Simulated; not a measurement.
## HfO2 (P2_1/c) under biaxial strain in the (001) plane, that of a and b

Wanted: the shifts of the zone-centre modes of HfO2 (P2_1/c) with strain.

Method: DFT LDA, scalar-relativistic, plane waves, PAW; PAW set soft_1.

**1. The structure**

Symmetry: P2_1/c, No. 14, monoclinic system. Conventional cell: a = 5.118 Å, b = 5.186 Å, c = 5.284 Å, α = 90.00°, β = 99.35°, γ = 90.00°. Nearest to O lie 4 Hf at 2.14 to 2.25 Å. Nearest to O lie 3 Hf at 2.03 to 2.12 Å. Nearest to Hf lie 7 O at 2.03 to 2.25 Å. Farther neighbours and most contacts between anions are not listed.

**2. Relaxation**

Harmonic phonons are second derivatives at a point where the forces vanish, and they are wanted at zero stress, so atoms and cell are relaxed first.

File input.yaml:

```yaml
crystal:
  lattice:
    - [5.118, 0.0, 0.0]
    - [0.0, 5.1857, 0.0]
    - [-0.8586630598, 0.0, 5.2138671406]
  atoms:
    - { symbol: O, position: [0.4487, 0.7581, 0.4801] }
    - { symbol: O, position: [0.5513, 0.2581, 0.0199] }
    - { symbol: O, position: [0.5513, 0.2419, 0.5199] }
    - { symbol: O, position: [0.4487, 0.7419, 0.9801] }
    - { symbol: O, position: [0.0742, 0.3316, 0.3467] }
    - { symbol: O, position: [0.9258, 0.8316, 0.1533] }
    - { symbol: O, position: [0.9258, 0.6684, 0.6533] }
    - { symbol: O, position: [0.0742, 0.1684, 0.8467] }
    - { symbol: Hf, position: [0.2755, 0.0397, 0.208] }
    - { symbol: Hf, position: [0.7245, 0.5397, 0.292] }
    - { symbol: Hf, position: [0.7245, 0.9603, 0.792] }
    - { symbol: Hf, position: [0.2755, 0.4603, 0.708] }
kpoints:
  mp_grid: { grid: [4, 4, 4] }
hamiltonian:
  xc: lda
  pseudopotentials: { kind: paw, paw: { folder: soft_1 }, xc_functional: pbe }
scf:
  occupations: { method: gaussian, width: 0.02 }
output:
  forces: true
  stress: true
  eigenvalues: true
  write_density: true
  write_potential: true
  elf: true
  volumetric_format: npy
relax:
  adjacent_minimum: "off"
  f_tol: 0.005
  max_steps: 80
  cell: { stress_tol: 0.05 }
```

Command:

```bash
> dft run input.yaml --threads 8 --pin off --max-ram 20480MiB --backend cpu --events-out ev --progress --plain --runs-dir out
```

Numbers of over 12 decimals in the logs are rounded to 6 here.

The program printed:

```text
Engine: dft, aarch64-unknown-linux-gnu
Pseudopotentials: kind: paw
Pseudopotential: O, paw, valence charge 6, recommended cutoff 420 eV (normal), soft_1/O.paw
Pseudopotential: Hf, paw, valence charge 26, recommended cutoff 420 eV (normal), soft_1/Hf.paw
Functional definition: SPW92
  exchange = slater_x
  correlation = pw_c
Crystal: 12 atoms, lattice volume = 138.378 Å³
Basis set: ecut = 420 eV, 2699 PW (Γ)
Bands: 92, of which v1, the nominal top of the filled ones, is band 76 counted from 1 (75 counted from 0)
Symmetry: 4 space group operations
Space group: P21/c (ITA 14), of the structure as read, at distance tolerance 5.2e-5 Å
k-points: 30 of 64
Non-local potential: O, projectors of the file, l = 0: 2, l = 1: 2, l = 2: 1
Non-local potential: Hf, projectors of the file, l = 0: 3, l = 1: 2, l = 2: 2, l = 3: 3
PAW form: soft (Blöchl's): semilocal exchange-correlation on the pseudo side does not see the compensation charge
PAW frozen core: O, regenerated for the run's functional, and the local potential with it (the file was generated under x = pbe(κ = 0.804, μ = 0.219515), c = pbe(β = 0.066725))
PAW frozen core: Hf, regenerated for the run's functional, and the local potential with it (the file was generated under x = pbe(κ = 0.804, μ = 0.219515), c = pbe(β = 0.066725))
PAW one-centre angular grid: O, 110 points (default); XC on 64 Gauss nodes
PAW one-centre angular grid: Hf, 590 points (default); XC on 64 Gauss nodes
Initial density: superposition of atomic densities (chi_scale 0.1, normalization cell, long waves kept (reshape's long-wave potential 0.02 eV rms))
Initial wavefunctions: pseudopotential atomic-orbital guess
Functional: x = slater, c = lda
SCF iter   1: F=—  HF=-66378.474153 eV  |F-HF|=—  |Δ(HF+E_count)|=         —  Δρ=9.30e-2  dr2=9.94e0  ethr=3.10e-3  ⟨swp⟩=6.0  Hψ=8434  notcnv=0  defer=114
preconditioner: auto → Resta (q_TF=auto, 2.771 Å⁻¹)  ε∞=4.9  [insulator: Δε(μ)=3.003 eV  Ē_g=19.161 eV  σ=0.020 eV  W_gap=1.00  n_scr=52 (ndim 8)  ℏωp=37.9 eV  f_vac=0.008  D(μ)=0.00/eV (n_scr^D=0)  ε∞_Penn≈4.9]
SCF iter   2: F=—  HF=-66375.985881 eV  |F-HF|=—  |Δ(HF+E_count)|=    2.49e0  Δρ=4.07e-2  dr2=2.19e0  ethr=3.10e-3  ⟨swp⟩=2.9  Hψ=5609  notcnv=0  defer=297
SCF iter   3: F=—  HF=-66375.274903 eV  |F-HF|=—  |Δ(HF+E_count)|=   7.11e-1  Δρ=2.20e-2  dr2=6.96e-1  ethr=1.44e-3  ⟨swp⟩=2.0  Hψ=4318  notcnv=0  defer=297
SCF iter   4: F=—  HF=-66375.064295 eV  |F-HF|=—  |Δ(HF+E_count)|=   2.11e-1  Δρ=7.48e-3  dr2=5.64e-2  ethr=4.58e-4  ⟨swp⟩=3.0  Hψ=5077  notcnv=0  defer=297
SCF iter   5: F=—  HF=-66375.079985 eV  |F-HF|=—  |Δ(HF+E_count)|=   1.57e-2  Δρ=3.72e-3  dr2=1.95e-2  ethr=3.71e-5  ⟨swp⟩=2.0  Hψ=4632  notcnv=0  defer=303
SCF iter   6: F=—  HF=-66375.067948 eV  |F-HF|=—  |Δ(HF+E_count)|=   1.20e-2  Δρ=6.88e-4  dr2=7.29e-4  ethr=1.29e-5  ⟨swp⟩=2.0  Hψ=4940  notcnv=0  defer=303
SCF iter   7: F=—  HF=-66375.068782 eV  |F-HF|=—  |Δ(HF+E_count)|=   8.34e-4  Δρ=4.25e-4  dr2=2.40e-4  ethr=4.79e-7  ⟨swp⟩=2.0  Hψ=4763  notcnv=0  defer=303
SCF iter   8: F=—  HF=-66375.068770 eV  |F-HF|=—  |Δ(HF+E_count)|=   1.20e-5  Δρ=3.63e-4  dr2=1.39e-4  ethr=1.58e-7  ⟨swp⟩=2.0  Hψ=4244  notcnv=0  defer=303
SCF iter   9: F=—  HF=-66375.068736 eV  |F-HF|=—  |Δ(HF+E_count)|=   3.35e-5  Δρ=4.76e-5  dr2=2.83e-6  ethr=9.12e-8  ⟨swp⟩=2.0  Hψ=4243  notcnv=0  defer=303
SCF iter  10: F=—  HF=-66375.068738 eV  |F-HF|=—  |Δ(HF+E_count)|=   1.37e-6  Δρ=8.44e-6  dr2=1.00e-7  ethr=1.86e-9  ⟨swp⟩=2.0  Hψ=4917  notcnv=0  defer=303
SCF iter  11: F=-66375.068738 eV  HF=-66375.068738 eV  |F-HF|=2.47e-10  |Δ(HF+E_count)|=   2.15e-8  Δρ=2.29e-6  dr2=7.92e-9  ethr=6.58e-11  ⟨swp⟩=16.3  Hψ=22508  notcnv=0
SCF 1 converged in 11 iterations: F = -66375.068738 eV  dr2 = 7.92e-9
  greatest PAW one-centre occupation: 0.999 electrons in one spin orbital (limit 2), on the Hf atom at site 10 (counted from 0), in its partial waves of l = 3
relax step   1: F+E_penalty+E_count = -66375.06873778 eV  Δ(F+E_penalty+E_count) = +0.000e0 eV  max|allowed force component| = 3.767e-1 eV/Å  Δτ_max = 0.0000 Å  P = -7.755 GPa  Ω = 138.378 Å³  (11 SCF iters, dr2 threshold 1.00e-7 eV, accepted)
Crystal: 12 atoms, lattice volume = 132.787 Å³
Basis set: ecut = 420 eV, 2585 PW (Γ)
Initial density: handed on by an earlier stage of this run
Initial wavefunctions: those handed on with the density
iter 1 solved again at ethr=6.68e-5 eV; its pass at ethr=3.10e-3 eV (dr2=1.02e-1 eV) is discarded
SCF iter   1: F=—  HF=-66375.243772 eV  |F-HF|=—  |Δ(HF+E_count)|=         —  Δρ=1.06e-2  dr2=1.02e-1  ethr=6.68e-5  ⟨swp⟩=4.1  Hψ=11743  notcnv=0
preconditioner: auto → Resta (q_TF=auto, 2.790 Å⁻¹)  ε∞=5.5  [insulator: Δε(μ)=3.809 eV  Ē_g=18.261 eV  σ=0.020 eV  W_gap=1.00  n_scr=48 (ndim 8)  ℏωp=38.7 eV  f_vac=0.061  D(μ)=0.00/eV (n_scr^D=0)  ε∞_Penn≈5.5]
SCF iter   2: F=—  HF=-66375.215215 eV  |F-HF|=—  |Δ(HF+E_count)|=   2.86e-2  Δρ=4.93e-3  dr2=2.32e-2  ethr=6.68e-5  ⟨swp⟩=3.9  Hψ=5543  notcnv=0
SCF iter   3: F=—  HF=-66375.207048 eV  |F-HF|=—  |Δ(HF+E_count)|=   8.17e-3  Δρ=1.53e-3  dr2=2.63e-3  ethr=1.53e-5  ⟨swp⟩=3.1  Hψ=5862  notcnv=0
SCF iter   4: F=—  HF=-66375.206504 eV  |F-HF|=—  |Δ(HF+E_count)|=   5.44e-4  Δρ=6.98e-4  dr2=5.31e-4  ethr=1.73e-6  ⟨swp⟩=2.0  Hψ=5520  notcnv=0
SCF iter   5: F=—  HF=-66375.206345 eV  |F-HF|=—  |Δ(HF+E_count)|=   1.59e-4  Δρ=3.91e-4  dr2=1.87e-4  ethr=3.49e-7  ⟨swp⟩=2.0  Hψ=4439  notcnv=0
SCF iter   6: F=—  HF=-66375.206295 eV  |F-HF|=—  |Δ(HF+E_count)|=   5.02e-5  Δρ=1.29e-4  dr2=2.76e-5  ethr=1.23e-7  ⟨swp⟩=2.0  Hψ=4497  notcnv=0
SCF iter   7: F=—  HF=-66375.206293 eV  |F-HF|=—  |Δ(HF+E_count)|=   2.06e-6  Δρ=5.00e-5  dr2=3.71e-6  ethr=1.81e-8  ⟨swp⟩=2.0  Hψ=3428  notcnv=0
SCF iter   8: F=-66375.206292 eV  HF=-66375.206292 eV  |F-HF|=4.69e-7  |Δ(HF+E_count)|=   2.92e-7  Δρ=2.00e-5  dr2=4.89e-7  ethr=7.89e-10  ⟨swp⟩=11.9  Hψ=26913  notcnv=0
SCF 2 converged in 8 iterations: F = -66375.206292 eV  dr2 = 4.89e-7
  greatest PAW one-centre occupation: 0.999 electrons in one spin orbital (limit 2), on the Hf atom at site 11 (counted from 0), in its partial waves of l = 3
relax step   2: F+E_penalty+E_count = -66375.20629185 eV  Δ(F+E_penalty+E_count) = -1.376e-1 eV  max|allowed force component| = 2.480e-1 eV/Å  Δτ_max = 0.0345 Å  P = +1.866 GPa  Ω = 132.787 Å³  energy of the carried Pulay correction = +2.491e-2 eV  (8 SCF iters, dr2 threshold 1.20e-6 eV, accepted)
Crystal: 12 atoms, lattice volume = 133.799 Å³
Basis set: ecut = 420 eV, 2609 PW (Γ)
iter 1 solved again at ethr=8.40e-6 eV; its pass at ethr=3.10e-3 eV (dr2=1.28e-2 eV) is discarded
[...]
SCF 3 converged in 7 iterations: F = -66375.228060 eV  dr2 = 1.20e-7
relax step   3: F+E_penalty+E_count = -66375.22806043 eV  Δ(F+E_penalty+E_count) = -2.177e-2 eV  max|allowed force component| = 8.113e-2 eV/Å  Δτ_max = 0.0137 Å  P = +0.213 GPa  Ω = 133.799 Å³  energy of the carried Pulay correction = +2.032e-2 eV  (7 SCF iters, dr2 threshold 1.20e-6 eV, accepted)
[... from here on, the SCF cycles and remarks between the steps are left out ...]
relax step   4: F+E_penalty+E_count = -66375.23071364 eV  Δ(F+E_penalty+E_count) = -2.653e-3 eV  max|allowed force component| = 4.865e-2 eV/Å  Δτ_max = 0.0217 Å  P = -0.038 GPa  Ω = 133.779 Å³  energy of the carried Pulay correction = +2.041e-2 eV  (5 SCF iters, dr2 threshold 7.08e-7 eV, accepted)
relax step   5: F+E_penalty+E_count = -66375.23326252 eV  Δ(F+E_penalty+E_count) = -2.549e-3 eV  max|allowed force component| = 3.058e-2 eV/Å  Δτ_max = 0.0265 Å  P = -0.049 GPa  Ω = 133.631 Å³  energy of the carried Pulay correction = +2.108e-2 eV  (6 SCF iters, dr2 threshold 2.44e-7 eV, accepted)
relax step   6: F+E_penalty+E_count = -66375.23356217 eV  Δ(F+E_penalty+E_count) = -2.996e-4 eV  max|allowed force component| = 9.743e-3 eV/Å  Δτ_max = 0.0034 Å  P = +0.003 GPa  Ω = 133.630 Å³  energy of the carried Pulay correction = +2.109e-2 eV  (6 SCF iters, dr2 threshold 9.59e-8 eV, accepted)
relax step   7: F+E_penalty+E_count = -66375.23359010 eV  Δ(F+E_penalty+E_count) = -2.793e-5 eV  max|allowed force component| = 7.653e-4 eV/Å  Δτ_max = 0.0009 Å  P = +0.000 GPa  Ω = 133.631 Å³  energy of the carried Pulay correction = +2.109e-2 eV  (6 SCF iters, dr2 threshold 5.93e-9 eV, accepted)
relax step   8: F+E_penalty+E_count = -66375.21553095 eV  Δ(F+E_penalty+E_count) = +1.806e-2 eV  max|allowed force component| = 2.233e-3 eV/Å  Δτ_max = 0.0000 Å  P = -0.230 GPa  Ω = 133.631 Å³  stress off target by 2.49e-1 GPa  SCF on the basis re-selected at this cell (its energy is not comparable with the rows above)  (7 SCF iters)
relax step   9: F+E_penalty+E_count = -66375.21637951 eV  Δ(F+E_penalty+E_count) = -8.486e-4 eV  max|allowed force component| = 5.092e-3 eV/Å  Δτ_max = 0.0046 Å  P = +0.017 GPa  Ω = 133.468 Å³  energy of the carried Pulay correction = +7.388e-4 eV  (5 SCF iters, dr2 threshold 1.54e-7 eV, accepted)
relax step  10: F+E_penalty+E_count = -66375.21637448 eV  Δ(F+E_penalty+E_count) = +5.031e-6 eV  max|allowed force component| = 2.206e-3 eV/Å  Δτ_max = 0.0005 Å  P = +0.001 GPa  Ω = 133.471 Å³  energy of the carried Pulay correction = +7.308e-4 eV  (6 SCF iters, dr2 threshold 1.62e-9 eV, accepted)
iter 1 solved again at ethr=5.60e-8 eV; its pass at ethr=3.10e-3 eV (dr2=8.51e-5 eV) is discarded
SCF iter   1: F=—  HF=-66375.215819 eV  |F-HF|=—  |Δ(HF+E_count)|=         —  Δρ=9.54e-6  dr2=1.78e-8  ethr=5.60e-8  ⟨swp⟩=4.2  Hψ=19312  notcnv=0
preconditioner: auto → Resta (q_TF=auto, 2.788 Å⁻¹)  ε∞=5.5  [insulator: Δε(μ)=3.945 eV  Ē_g=18.207 eV  σ=0.020 eV  W_gap=1.00  n_scr=48 (ndim 8)  ℏωp=38.6 eV  f_vac=0.066  D(μ)=0.00/eV (n_scr^D=0)  ε∞_Penn≈5.5]
SCF iter   2: F=—  HF=-66375.215819 eV  |F-HF|=—  |Δ(HF+E_count)|=   1.13e-7  Δρ=4.87e-6  dr2=8.06e-9  ethr=1.17e-11  ⟨swp⟩=4.4  Hψ=7816  notcnv=0
SCF iter   3: F=—  HF=-66375.215819 eV  |F-HF|=—  |Δ(HF+E_count)|=  3.93e-10  Δρ=2.38e-6  dr2=1.11e-9  ethr=5.30e-12  ⟨swp⟩=3.0  Hψ=5148  notcnv=0
SCF iter   4: F=-66375.215819 eV  HF=-66375.215819 eV  |F-HF|=7.28e-11  |Δ(HF+E_count)|=  3.06e-10  Δρ=2.65e-7  dr2=6.91e-11  ethr=1.00e-12  ⟨swp⟩=7.6  Hψ=18224  notcnv=0
SCF 11 converged in 4 iterations: F = -66375.215819 eV  dr2 = 6.91e-11
relax step  11: F+E_penalty+E_count = -66375.21581919 eV  Δ(F+E_penalty+E_count) = +5.553e-4 eV  max|allowed force component| = 2.211e-3 eV/Å  Δτ_max = 0.0000 Å  P = -0.004 GPa  Ω = 133.471 Å³  stress off target by 9.70e-3 GPa  SCF on the basis re-selected at this cell (its energy is not comparable with the rows above)  (4 SCF iters)
basis re-selected at this cell: Δ(F+E_penalty+E_count) = +5.553e-4 eV, ΔP = -0.005 GPa vs the last step (what re-selecting the basis moved, of the pressure what is left beyond the Pulay correction that the steps carried, after the strain that the cell walked since its last selection, with what the two solves' SCF thresholds leave and, on support functions, any second-order correction that the steps lacked; it is no m [...]
SCF converged after 4 iterations
Free energy (F): -66375.215819 eV
Harris-Foulkes:  -66375.215819 eV  (|F-HF|=7.28e-11)
Internal energy: -66375.215819 eV  (E = F + TS)
E sigma→0 (E₀):  -66375.215819 eV
Fermi energy:    15.190683 eV
--- Per-component energies (eV) ---
  E_band       = -114.224315
  E_kinetic    = 2975.527267
  E_local      = -29208.694352  (includes V_loc(G=0)·N_el)
  E_nonlocal   = 749.531667
  E_hartree    = 13882.119822
  E_xc         = -1622.566442
  E_vxc        = -1746.634723  (∫ρ·V_xc dr)
  E_paw        = -31047.418711  (= ΣΔE_a)
  E_vpaw       = -648.200738  (= ΣTr[D̂ρ^β])
  E_aug_tail   = 0.006712  (compensation charges beyond the density's cutoff)
  E_ewald      = -22114.325506
  E_core_change = 10.603724  (= ΣΔE_core)
  E_smearing   = -0.000000  (= −TS)
  E_closure    = 0.000000  (closes the sum)
  Σ components = -66375.215819   (vs F -66375.215819, Δ=0.00e0)
--- Forces (eV/Å), atoms counted from 1 ---
  atom   1  O     -0.00044765     0.00135903    -0.00036050
  atom   2  O      0.00044765     0.00135903     0.00036050
  atom   3  O      0.00044765    -0.00135903     0.00036050
  atom   4  O     -0.00044765    -0.00135903    -0.00036050
  atom   5  O      0.00019575    -0.00078026    -0.00062641
  atom   6  O     -0.00019575    -0.00078026     0.00062641
  atom   7  O     -0.00019575     0.00078026     0.00062641
  atom   8  O      0.00019575     0.00078026    -0.00062641
  atom   9  Hf    -0.00221127    -0.00003947    -0.00137294
  atom  10  Hf     0.00221127    -0.00003947     0.00137294
  atom  11  Hf     0.00221127     0.00003947     0.00137294
  atom  12  Hf    -0.00221127     0.00003947    -0.00137294
  max |Σ_I F_I| component: 0.00e0 eV/Å
--- Stress (GPa, compression-positive) ---
       -0.009081       0.000000       0.002634
        0.000000      -0.004411       0.000000
        0.002634       0.000000       0.001536
  P = ⅓ Tr σ = -0.0040 GPa (-0.040 kbar)
--- Band table (eV; the first three rows and the last of 30) ---
  k-point 0: bands = [... 72 lower, 12.6054, 12.7549, 13.0572, 13.2184, 17.6221, 18.3583, 18.4379, 18.7364, ... 12 higher]
  k-point 1: bands = [... 72 lower, 12.3755, 12.6673, 12.8735, 13.0312, 17.7323, 18.1221, 18.3526, 18.7699, ... 12 higher]
  k-point 2: bands = [... 72 lower, 12.3374, 12.3374, 12.7440, 12.7440, 17.9035, 17.9035, 18.4600, 18.4600, ... 12 higher]
  k-point 29: bands = [... 72 lower, 12.1038, 12.1038, 12.5043, 12.5043, 17.7658, 17.7658, 18.4772, 18.4772, ... 12 higher]
--- Relaxed structure (9 steps of the walk, 9 accepted, 2 SCFs on fresh bases) ---
  F+E_penalty+E_count = -66375.21581919 eV   max|allowed force component| = 2.211e-3 eV/Å   (the final SCF, on the basis selected at the relaxed cell)
  cell:  # Å, volume = 133.4706 Å³
    - [5.047800, 0, -0.010334]
    - [0, 5.140612, 0]
    - [-0.857413, 0, 5.145372]
  atoms:
    - { symbol: O, position: [0.446270, 0.758489, 0.481267] }
    - { symbol: O, position: [0.553730, 0.258489, 0.018733] }
    - { symbol: O, position: [0.553730, 0.241511, 0.518733] }
    - { symbol: O, position: [0.446270, 0.741511, 0.981267] }
    - { symbol: O, position: [0.072897, 0.340843, 0.337769] }
    - { symbol: O, position: [0.927103, 0.840843, 0.162231] }
    - { symbol: O, position: [0.927103, 0.659157, 0.662231] }
    - { symbol: O, position: [0.072897, 0.159157, 0.837769] }
    - { symbol: Hf, position: [0.277776, 0.042760, 0.208357] }
    - { symbol: Hf, position: [0.722224, 0.542760, 0.291643] }
    - { symbol: Hf, position: [0.722224, 0.957240, 0.791643] }
    - { symbol: Hf, position: [0.277776, 0.457240, 0.708357] }
```

The job ended after 41 s (8 threads of Arm Neoverse V2, shared host; peak memory 0.95 GiB).

Step by step:

| step | energy less that of the first step (eV) | largest force component (eV/Å) | pressure (GPa) | volume (Å³) |
| --- | --- | --- | --- | --- |
| 1 | 0.0000 | 0.3767 | -7.76 | 138.38 |
| 2 | -0.1376 | 0.2480 | 1.87 | 132.79 |
| 3 | -0.1593 | 0.0811 | 0.21 | 133.80 |
| 4 | -0.1620 | 0.0486 | -0.04 | 133.78 |
| 5 | -0.1645 | 0.0306 | -0.05 | 133.63 |
| 6 | -0.1648 | 0.0097 | 0.00 | 133.63 |
| 7 | -0.1649 | 0.0008 | 0.00 | 133.63 |
| 8* | -0.1468 | 0.0022 | -0.23 | 133.63 |
| 9 | -0.1476 | 0.0051 | 0.02 | 133.47 |
| 10 | -0.1476 | 0.0022 | 0.00 | 133.47 |
| 11* | -0.1471 | 0.0022 | 0.00 | 133.47 |

Relaxation steps marked * repeat the geometry before them on a plane-wave basis chosen anew for their cell, so energy and pressure can jump there.

The run keeps the 4 symmetry operations that it works with, so distortions that break them were not tested.

| cell as run | before | after | change |
| --- | --- | --- | --- |
| a (Å) | 5.118 | 5.048 | -1.4 % |
| b (Å) | 5.186 | 5.141 | -0.9 % |
| c (Å) | 5.284 | 5.216 | -1.3 % |
| β (°) | 99.35 | 99.58 | +0.2 % |
| volume (Å³/atom) | 11.53 | 11.12 | -3.5 % |

The atoms that moved most (Å, as changes of fractional coordinates times the final cell):

| atom | dx | dy | dz | length |
| --- | --- | --- | --- | --- |
| O7 | -0.001 | -0.048 | 0.046 | 0.066 |
| O8 | 0.001 | -0.048 | -0.046 | 0.066 |
| O5 | 0.001 | 0.048 | -0.046 | 0.066 |
| O6 | -0.001 | 0.048 | 0.046 | 0.066 |
| Hf12 | 0.011 | -0.016 | 0.002 | 0.019 |
| Hf10 | -0.011 | 0.016 | -0.002 | 0.019 |
| Hf9 | 0.011 | 0.016 | 0.002 | 0.019 |
| Hf11 | -0.011 | -0.016 | -0.002 | 0.019 |

A gap read on the k-mesh alone can miss the band edges.

Numbers from this step:

```yaml
pressure: -0.003986 GPa
gap_on_the_k_mesh: 3.945 eV
volume_per_atom: 11.12 Å³
```

Electrostatic potential energy in the ac plane at fractional y = 0.242, with atoms of O within 0.2 Å of it. With pseudopotentials it is smooth inside the atoms' cores, unlike the true potential.

Values in eV, 14 rows by 14 columns, each cell a mean:
```
 12   4  10  15  15  14  -4 -20 -17   4  16  18  18  18
 -9 -17  -5  12  14  14  13   7  11  15  16  17  18  14
-12 -16  -3   9   9  11  14  15  16  15  15  16  17  11
  6   4   9   7   6   9  13  15  16  16  16  17  18  16
 17  15  11   8   7  10  13   8   5  12  17  18  19  19
 18  16  14  11  11  13   3 -18 -20  -5  15  18  19  19
 19  17  15  15  15  13 -10 -23 -23 -10  15  18  19  19
 14   9  12  15  15  14  -5 -20 -16   4  17  18  19  19
 -2 -10   1  12  12  13  11   5   9  16  17  17  18  16
 -5 -11   1   8   7   9  13  15  16  16  16  17  18  14
 10   7   8   4   2   6  12  15  16  16  17  17  18  17
 17  14   9   4   4   8  12   9   6  13  17  18  19  19
 18  16  12   9   9  12   3 -18 -20  -5  16  19  19  19
 18  17  15  14  14  13 -11 -23 -23 -10  15  18  19  19
```
Columns run along a (5.0 Å; values clipped at the 3rd and 97th percentile), rows up along c (5.2 Å). Atoms in or near the plane, at fractional coordinates: O at (0.55, 0.02), O at (0.55, 0.52).

ELF in the ac plane at fractional y = 0.242, with atoms of O within 0.2 Å of it. It is the smooth field of the valence electrons, not physical close to the nuclei.

Ten even steps from '0' (0.04) to '9' (0.80), each cell a mean:
```
99941599995016
99951279851049
99940012100059
99621002321038
54100158984003
00000498897200
34411695698201
89841598995015
99941279851038
99830013200049
98421002321027
43111148984003
00000399897200
35411695698201
```
Columns run along a (5.0 Å), rows up along c (5.2 Å). Atoms in or near the plane, at fractional coordinates: O at (0.55, 0.02), O at (0.55, 0.52).

Valence density in the ac plane at fractional y = 0.242, with atoms of O within 0.2 Å of it. It is the smooth field of the valence electrons, not physical close to the nuclei.

Values in e/Å³, 14 rows by 14 columns, each cell a mean:
```
0.8 1.2 0.9 0.4 0.3 0.5 1.7 4.1 3.4 1.2 0.3 0.1 0.1 0.3
2.3 3.2 1.9 0.6 0.3 0.3 0.7 1.0 0.8 0.4 0.2 0.1 0.2 0.7
2.6 3.2 1.7 0.6 0.3 0.2 0.3 0.3 0.2 0.2 0.1 0.1 0.3 0.9
1.1 1.3 0.8 0.5 0.3 0.2 0.2 0.3 0.3 0.2 0.1 0.1 0.2 0.5
0.3 0.4 0.3 0.3 0.3 0.3 0.5 1.0 1.2 0.7 0.3 0.1 0.1 0.2
0.1 0.2 0.2 0.2 0.2 0.4 1.3 3.8 4.4 2.0 0.5 0.1 0.1 0.1
0.2 0.3 0.3 0.2 0.2 0.6 2.3 6.7 6.6 2.5 0.5 0.1 0.1 0.1
0.7 1.0 0.7 0.4 0.2 0.5 1.8 4.3 3.6 1.3 0.3 0.1 0.1 0.3
1.7 2.3 1.4 0.6 0.3 0.4 0.7 1.1 0.9 0.4 0.2 0.1 0.2 0.5
1.9 2.4 1.4 0.6 0.4 0.3 0.3 0.3 0.2 0.2 0.1 0.1 0.2 0.7
0.9 1.1 0.7 0.5 0.4 0.3 0.2 0.3 0.3 0.2 0.1 0.1 0.2 0.4
0.3 0.3 0.3 0.4 0.4 0.3 0.5 0.9 1.1 0.7 0.3 0.1 0.1 0.2
0.1 0.2 0.2 0.2 0.3 0.4 1.3 3.6 4.2 1.9 0.5 0.1 0.1 0.1
0.2 0.3 0.3 0.2 0.2 0.6 2.3 6.7 6.6 2.5 0.5 0.1 0.1 0.1
```
Columns run along a (5.0 Å), rows up along c (5.2 Å). Atoms in or near the plane, at fractional coordinates: O at (0.55, 0.02), O at (0.55, 0.52).

In this step the volume went from 11.53 to 11.12 Å³/atom.

(Continued in part 2 of 4.)

[Logs are printed without paths, hosts, clocks, repeated set-up lines and the standing remarks that a program may print on its own settings, such as how far it seeks lower states.]

[Hosts, paths, dates, database ids (printed as entryN), source tags and the programs' standing remarks are cut or masked in the printed files.]
